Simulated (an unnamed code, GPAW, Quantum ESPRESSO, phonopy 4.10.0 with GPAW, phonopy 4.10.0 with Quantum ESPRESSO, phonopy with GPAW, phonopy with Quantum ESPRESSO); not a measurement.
## YGaS3 (Pm-3m): modes at Γ in several programs

Aim: the zone-centre modes of YGaS3 (Pm-3m) from the forces on displaced atoms, in more than one program.

Program: Quantum ESPRESSO 7.5. Level of theory: DFT PBE, scalar-relativistic, plane waves, JTH PAW pseudopotentials (first level). Results are calculated unless marked as measured.

Report form: the programs' logs are mostly left out.

The structure was built from a prototype and need not be the compound's stable phase.

### Step 1. Set-up

The structure is cubic, space group Pm-3m (No. 221). Conventional cell: a = 4.772 Å, b = 4.772 Å, c = 4.772 Å, α = 90.00°, β = 90.00°, γ = 90.00°. Nearest to Y lie 12 S at 3.37 Å. Nearest to Ga lie 6 S at 2.39 Å. Nearest to S lie 2 Ga at 2.39 Å and 4 Y at 3.37 Å. Farther neighbours and most contacts between anions are not listed.

Structure file:

```cif
data_structure
_symmetry_space_group_name_H-M 'Pm-3m'
_symmetry_Int_Tables_number 221
_cell_length_a 4.7724
_cell_length_b 4.7724
_cell_length_c 4.7724
_cell_angle_alpha 90.000
_cell_angle_beta 90.000
_cell_angle_gamma 90.000
_cell_volume 108.70
loop_
_atom_site_label
_atom_site_type_symbol
_atom_site_symmetry_multiplicity
_atom_site_Wyckoff_symbol
_atom_site_fract_x
_atom_site_fract_y
_atom_site_fract_z
_atom_site_occupancy
Y1 Y 1 a 0.00000 0.00000 0.00000 1
Ga1 Ga 1 b 0.50000 0.50000 0.50000 1
S1 S 3 c 0.50000 0.50000 0.00000 1
```

### Step 2. A first look

A cheap run with smearing and empty bands tells whether the crystal has a gap, which sets the smearing width and the k meshes later on.

This step: DFT PBE, scalar-relativistic, plane waves, PAW; PAW set soft_1 (unnamed code).

Input file input.yaml:

```yaml
crystal:
  lattice:
    - [4.7724, 0.0, 0.0]
    - [0.0, 4.7724, 0.0]
    - [0.0, 0.0, 4.7724]
  atoms:
    - { symbol: "Y", position: [0.0, 0.0, 0.0] }
    - { symbol: Ga, position: [0.5, 0.5, 0.5] }
    - { symbol: S, position: [0.5, 0.5, 0.0] }
    - { symbol: S, position: [0.5, 0.0, 0.5] }
    - { symbol: S, position: [0.0, 0.5, 0.5] }
kpoints:
  mp_grid: { grid: [4, 4, 4] }
hamiltonian:
  xc: pbe
  pseudopotentials: { kind: paw, paw: { folder: soft_1 } }
scf:
  occupations: { method: gaussian, width: 0.1 }
output:
  forces: true
  stress: true
  eigenvalues: true
```

Started as:

```console
> dft run input.yaml --threads 4 --pin off --max-ram 9216MiB --backend cpu --events-out ev --progress --plain --runs-dir out
```

Wall time 1 s (4 threads of Arm Neoverse V2, shared host); peak memory 0.38 GiB.

Worked out from the results:

```
pressure          : -3.625 GPa
volume per atom   : 21.74 Å³
gap on the k-mesh : 0 eV
```

No gap opens on this mesh, so smearing is kept; the start stands at -3.6 GPa.

### Step 3. The level's own cell, Quantum ESPRESSO PBE

A level has its own equilibrium cell, which is sought here; levels that aren't relaxed below take the first one's cell. Plane waves with JTH PAW potentials: the basis doesn't move with the atoms and converges with the cutoff.

This step: DFT PBE, scalar-relativistic, plane waves, JTH PAW pseudopotentials (Quantum ESPRESSO 7.5).

Input file relax.py:

```python
import os
import numpy as np
from ase.io import read, write
from ase.calculators.espresso import Espresso, EspressoProfile
from ase.constraints import FixSymmetry
from ase.optimize import BFGS
from ase.filters import FrechetCellFilter

def calculator(label):
    return Espresso(profile=EspressoProfile(command='mpirun -n 4 pw.x -nk 4', pseudo_dir=os.path.abspath('pseudo')), directory=label,
                    pseudopotentials={'Y': 'Y.upf', 'Ga': 'Ga.upf', 'S': 'S.upf'}, kpts=(8, 8, 8),
                    input_data=dict(ecutwfc=68.0, ecutrho=340.0, occupations='smearing', smearing='fd', degauss=0.00735, conv_thr=1e-10,
                                    mixing_beta=0.7, electron_maxstep=200, tprnfor=True, tstress=True))

atoms = read('POSCAR')
atoms.set_constraint(FixSymmetry(atoms, symprec=1e-3))
atoms.calc = calculator('relax')
opt = BFGS(FrechetCellFilter(atoms), trajectory='relax.traj')
if not opt.run(fmax=0.002, steps=80):
    raise RuntimeError('relaxation not converged')
print('cell', atoms.cell.cellpar().round(4), 'volume per atom', round(atoms.get_volume() / len(atoms), 4))
```

Input file POSCAR:

```
Y  Ga S 
 1.0000000000000000
     4.7724000000000002    0.0000000000000000    0.0000000000000000
     0.0000000000000000    4.7724000000000002    0.0000000000000000
     0.0000000000000000    0.0000000000000000    4.7724000000000002
 Y   Ga  S  
   1   1   3
Direct
  0.0000000000000000  0.0000000000000000  0.0000000000000000
  0.4999999999999999  0.4999999999999999  0.4999999999999999
  0.4999999999999999  0.4999999999999999  0.0000000000000000
  0.4999999999999999  0.0000000000000000  0.4999999999999999
  0.0000000000000000  0.4999999999999999  0.4999999999999999
```

Started as:

```console
> python relax.py
```

The steps of the relaxation:

```tsv
step	energy less that of the first step (eV)	volume (Å³)
1	0.0000	108.70
2	-0.0098	108.24
3	-0.0621	102.97
4	-0.0625	103.39
5	-0.0625	103.37
```

```tsv
conventional cell, symmetrised	before	after	change
a (Å)	4.772	4.693	-1.7 %
b (Å)	4.772	4.693	-1.7 %
c (Å)	4.772	4.693	-1.7 %
volume (Å³/atom)	21.74	20.67	-4.9 %
```

Final coordinates:

```cif
data_structure
_symmetry_space_group_name_H-M 'P 1'
_symmetry_Int_Tables_number 1
_cell_length_a 4.6931
_cell_length_b 4.6931
_cell_length_c 4.6931
_cell_angle_alpha 90.000
_cell_angle_beta 90.000
_cell_angle_gamma 90.000
_cell_volume 103.37
loop_
_atom_site_label
_atom_site_type_symbol
_atom_site_fract_x
_atom_site_fract_y
_atom_site_fract_z
_atom_site_occupancy
Y1 Y 0.00000 0.00000 0.00000 1
Ga2 Ga 0.50000 0.50000 0.50000 1
S3 S 0.50000 0.50000 0.00000 1
S4 S 0.50000 0.00000 0.50000 1
S5 S 0.00000 0.50000 0.50000 1
```

Numbers from this step:

```yaml
volume_per_atom: 20.67 Å³
```

The cutoff is raised for this step, since the stress converges more slowly than the forces and a low one would shrink the cell.

### Step 4. Displaced cells, Quantum ESPRESSO PBE (own cell)

At the zone centre all cells move alike, so single atoms of the unit cell are moved, by 0.02 Å along the few directions that symmetry leaves unlike.

Input file forces.py:

```python
import os
import numpy as np
from ase.io import read, write
from ase.calculators.espresso import Espresso, EspressoProfile
from glob import glob

def calculator(label):
    return Espresso(profile=EspressoProfile(command='mpirun -n 4 pw.x -nk 4', pseudo_dir=os.path.abspath('pseudo')), directory=label,
                    pseudopotentials={'Y': 'Y.upf', 'Ga': 'Ga.upf', 'S': 'S.upf'}, kpts=(8, 8, 8),
                    input_data=dict(ecutwfc=50.0, ecutrho=250.0, occupations='smearing', smearing='fd', degauss=0.00735, conv_thr=1e-10,
                                    mixing_beta=0.7, electron_maxstep=200, tprnfor=True, tstress=False))

forces = []
for name in sorted(glob('POSCAR-*')):
    atoms = read(name, format='vasp')
    atoms.calc = calculator(name.replace('POSCAR', 'disp'))
    forces.append(atoms.get_forces())
    print(name, 'energy', round(atoms.get_potential_energy(), 6), 'eV  largest force', round(float(abs(forces[-1]).max()), 5), 'eV/A', flush=True)
np.save('forces.npy', np.array(forces))
```

Input file POSCAR:

```
Y  Ga S 
 1.0000000000000000
     4.6930877000000040    0.0000000000000000    0.0000000000000000
     0.0000000000000000    4.6930877000000040    0.0000000000000000
     0.0000000000000000    0.0000000000000000    4.6930877000000040
 Y   Ga  S  
   1   1   3
Direct
  0.0000000000000000  0.0000000000000000  0.0000000000000000
  0.5000000000000000  0.5000000000000000  0.5000000000000000
  0.5000000000000000  0.5000000000000000  0.0000000000000000
  0.5000000000000000  0.0000000000000000  0.5000000000000000
  0.0000000000000000  0.5000000000000000  0.5000000000000000
```

Input file displace.py:

```python
import phonopy
from phonopy.interface.calculator import read_crystal_structure, write_supercells_with_displacements

cell, info = read_crystal_structure('POSCAR', interface_mode='vasp')
ph = phonopy.Phonopy(cell, supercell_matrix=[1, 1, 1], primitive_matrix='P')
ph.generate_displacements(distance=0.02)
write_supercells_with_displacements('vasp', ph.supercell, ph.supercells_with_displacements)
ph.save('phonopy_disp.yaml')
print(len(ph.supercells_with_displacements), 'displaced supercells of', len(ph.supercell), 'atoms')
```

Started as:

```console
> python displace.py
> python forces.py
```

The largest force components lie between 0.067 and 0.18 eV/Å. The forces are taken at 50 Ry, well under the cutoff of the relaxation, so they carry a larger basis error.

### Step 5. Force constants by phonopy, Quantum ESPRESSO PBE (own cell)

Forces over shifts give the constants, symmetry fills in the rest, and the drift of the forces is removed so that the acoustic modes vanish at Γ.

Input file phonons.py:

```python
import numpy as np
import phonopy

ph = phonopy.load('phonopy_disp.yaml', produce_fc=False, is_nac=False)
f = np.load('forces.npy')
ph.forces = f - f.mean(axis=1, keepdims=True)
ph.produce_force_constants()
ph.symmetrize_force_constants()
ph.run_qpoints([[0, 0, 0]])
print('THz', np.round(ph.qpoints.frequencies[0], 3))
ph.set_irreps([0, 0, 0], degeneracy_tolerance=0.05)
ph.show_irreps()
```

Started as:

```console
> python phonons.py
```

Numbers from this step:

* highest optical zone-centre mode (no LO-TO term): 362.9 cm⁻¹
* lowest optical zone-centre mode: -166.1 cm⁻¹

No LO-TO term; unit eigenvectors of the mass-weighted matrix. Modes at Γ, with each element's share of the kinetic energy (negative means imaginary):

```tsv
mode	frequency (cm⁻¹)	symmetry	Y %	Ga %	S %
1	-166.1	T1u	42	1	58
2	-166.1	T1u	42	1	58
3	-166.1	T1u	42	1	58
4	-160.4	T2u	0	0	100
5	-160.4	T2u	0	0	100
6	-160.4	T2u	0	0	100
7	0.0	T1u	35	27	38
8	0.0	T1u	35	27	38
9	0.0	T1u	35	27	38
10	69.3	T1u	24	57	19
11	69.3	T1u	24	57	19
12	69.3	T1u	24	57	19
13	362.9	T1u	0	15	85
14	362.9	T1u	0	15	85
15	362.9	T1u	0	15	85
```

Displacements in mode 1 (-166.1 cm⁻¹), the largest set to 1:
```
Y1   0.00  0.44  0.73
Ga2  0.00  0.06  0.10
S3   0.00 -0.61 -0.23
S4   0.00 -0.14 -1.00
S5   0.00 -0.61 -1.00
```

Displacements in mode 13 (362.9 cm⁻¹), the largest set to 1:
```
Y1   0.00  0.01 -0.02
Ga2  0.00  0.11 -0.29
S3   0.00  0.06  1.00
S4   0.00 -0.37 -0.16
S5   0.00  0.06 -0.16
```

The lowest optical mode at Γ is imaginary, 166i cm⁻¹.

### Step 6. The level's own cell, GPAW PBE

A level has its own equilibrium cell, which is sought here; levels that aren't relaxed below take the first one's cell. Plane waves don't move with the atoms and converge with the cutoff; the PAW setups add fixed atomic parts.

This step: DFT PBE, scalar-relativistic, plane waves, GPAW PAW setups (GPAW 26.7.0).

Input file relax.py:

```python
import os
import numpy as np
from ase.io import read, write
from gpaw import GPAW, PW, FermiDirac
from ase.constraints import FixSymmetry
from ase.optimize import BFGS
from ase.filters import FrechetCellFilter

def calculator(label):
    return GPAW(mode=PW(650), xc='PBE', kpts={'size': (8, 8, 8), 'gamma': True}, occupations=FermiDirac(0.1),
                convergence={'forces': 1e-4, 'density': 1e-7}, maxiter=200, txt=label + '.txt')

atoms = read('POSCAR')
atoms.set_constraint(FixSymmetry(atoms, symprec=1e-3))
atoms.calc = calculator('relax')
opt = BFGS(FrechetCellFilter(atoms), trajectory='relax.traj')
if not opt.run(fmax=0.002, steps=80):
    raise RuntimeError('relaxation not converged')
print('cell', atoms.cell.cellpar().round(4), 'volume per atom', round(atoms.get_volume() / len(atoms), 4))
```

POSCAR is that of step 4.

Started as:

```console
> mpirun -n 4 gpaw python relax.py
```

Relaxation path:

```tsv
step	energy less that of the first step (eV)	volume (Å³)
1	0.0000	103.37
2	-0.0006	103.47
3	-0.0036	104.47
```

```tsv
conventional cell, symmetrised	before	after	change
a (Å)	4.693	4.710	+0.4 %
b (Å)	4.693	4.710	+0.4 %
c (Å)	4.693	4.710	+0.4 %
volume (Å³/atom)	20.67	20.89	+1.1 %
```

The relaxed structure:

```
CELL_PARAMETERS angstrom
4.70981 0.00000 0.00000
0.00000 4.70981 0.00000
0.00000 0.00000 4.70981
ATOMIC_POSITIONS crystal
Y 0.00000 0.00000 0.00000
Ga 0.50000 0.50000 0.50000
S 0.50000 0.50000 0.00000
S 0.50000 0.00000 0.50000
S 0.00000 0.50000 0.50000
```

Numbers from this step:

```yaml
volume_per_atom: 20.89 Å³
```

Its volume is 1.1 % above that of the first level. The cutoff is raised for this step, since the stress converges more slowly than the forces and a low one would shrink the cell.

### Step 7. Forces on displaced atoms, GPAW PBE (own cell)

Input file forces.py:

```python
import os
import numpy as np
from ase.io import read, write
from gpaw import GPAW, PW, FermiDirac
from glob import glob
from ase.parallel import parprint, world

def calculator(label):
    return GPAW(mode=PW(500), xc='PBE', kpts={'size': (8, 8, 8), 'gamma': True}, occupations=FermiDirac(0.1),
                convergence={'forces': 1e-4, 'density': 1e-7}, maxiter=200, txt=label + '.txt')

forces = []
for name in sorted(glob('POSCAR-*')):
    atoms = read(name, format='vasp')
    atoms.calc = calculator(name.replace('POSCAR', 'disp'))
    forces.append(atoms.get_forces())
    parprint(name, 'energy', round(atoms.get_potential_energy(), 6), 'eV  largest force', round(float(abs(forces[-1]).max()), 5), 'eV/A', flush=True)
if world.rank == 0:
    np.save('forces.npy', np.array(forces))
```

Input file POSCAR:

```
Y  Ga S 
 1.0000000000000000
     4.7098103999999985    0.0000000000000000    0.0000000000000000
     0.0000000000000000    4.7098103999999985    0.0000000000000000
     0.0000000000000000    0.0000000000000000    4.7098103999999985
 Y   Ga  S  
   1   1   3
Direct
  0.0000000000000000  0.0000000000000000  0.0000000000000000
  0.5000000000000000  0.5000000000000000  0.5000000000000000
  0.5000000000000000  0.5000000000000000  0.0000000000000000
  0.5000000000000000  0.0000000000000000  0.5000000000000000
  0.0000000000000000  0.5000000000000000  0.5000000000000000
```

displace.py is that of step 4.

Started as:

```console
> python displace.py
> mpirun -n 4 gpaw python forces.py
```

Worked out from the results:

- net force left over, by displaced cell: 1.00e-5, 0, 0 eV/Å

The largest force components lie between 0.070 and 0.19 eV/Å.

### Step 8. From forces to phonons, GPAW PBE (own cell)

phonons.py is that of step 5.

Started as:

```console
> python phonons.py
```

Numbers from this step:

```
highest optical zone-centre mode (no LO-TO term) : 381.4 cm⁻¹
lowest optical zone-centre mode                  : -169.2 cm⁻¹
```

No LO-TO term; unit eigenvectors of the mass-weighted matrix. Modes at Γ, with each element's share of the kinetic energy (negative means imaginary):

```tsv
mode	frequency (cm⁻¹)	symmetry	Y %	Ga %	S %
1	-169.2	T1u	41	1	58
2	-169.2	T1u	41	1	58
3	-169.2	T1u	41	1	58
4	-162.8	T2u	0	0	100
5	-162.8	T2u	0	0	100
6	-162.8	T2u	0	0	100
7	0.0	T1u	35	27	38
8	0.0	T1u	35	27	38
9	0.0	T1u	35	27	38
10	65.2	T1u	24	56	20
11	65.2	T1u	24	56	20
12	65.2	T1u	24	56	20
13	381.4	T1u	0	16	84
14	381.4	T1u	0	16	84
15	381.4	T1u	0	16	84
```

Displacements in mode 3 (-169.2 cm⁻¹), the largest set to 1:
```
Y1   0.00  0.72  0.62
Ga2  0.00  0.09  0.08
S3   0.00 -1.00 -0.18
S4   0.00 -0.21 -0.87
S5   0.00 -1.00 -0.87
```

Displacements in mode 10 (65.2 cm⁻¹), the largest set to 1:
```
Y1   0.00 -0.58 -0.43
Ga2  0.00  1.00  0.74
S3   0.00 -0.53  0.36
S4   0.00  0.48 -0.39
S5   0.00 -0.53 -0.39
```

The highest optical mode goes from 363 cm⁻¹ in the first level to 381 cm⁻¹, in a cell 1.1 % larger.

### Step 9. The two compared: Quantum ESPRESSO PBE JTH PAW 50 (own cell) and GPAW PBE 500 (own cell)

Both runs label their modes, so like is set beside like.

Worked out from the results:

```yaml
root_mean_square_difference: 9.67 cm⁻¹
largest_difference: 18.48 cm⁻¹
```

Optical modes, paired by symmetry label. Frequencies side by side, by row:

```tsv
q (reciprocal lattice)	mode	Quantum ESPRESSO PBE JTH PAW 50 (own cell) (cm⁻¹)	GPAW PBE 500 (own cell) (cm⁻¹)
0 0 0	1	-166.1	-169.2
0 0 0	2	-166.1	-169.2
0 0 0	3	-166.1	-169.2
0 0 0	4	-160.4	-162.8
0 0 0	5	-160.4	-162.8
0 0 0	6	-160.4	-162.8
0 0 0	10	69.29	65.17
0 0 0	11	69.29	65.17
0 0 0	12	69.29	65.17
0 0 0	13	362.9	381.4
0 0 0	14	362.9	381.4
0 0 0	15	362.9	381.4
```

The largest difference on the solved modes is 18.5 cm⁻¹, 5.1 % of the first level's highest frequency, on a mode that goes from 363 to 381 cm⁻¹.

[end of part 1 of 2]

[Host names and launcher messages were left out of these logs when they were recorded.]

[Logs are printed without paths, hosts, clocks, repeated set-up lines and the standing remarks that a program may print on its own settings, such as how far it seeks lower states.]

[Hosts, paths, dates, database ids (printed as entryN), source tags and the programs' standing remarks are cut or masked in the printed files.]
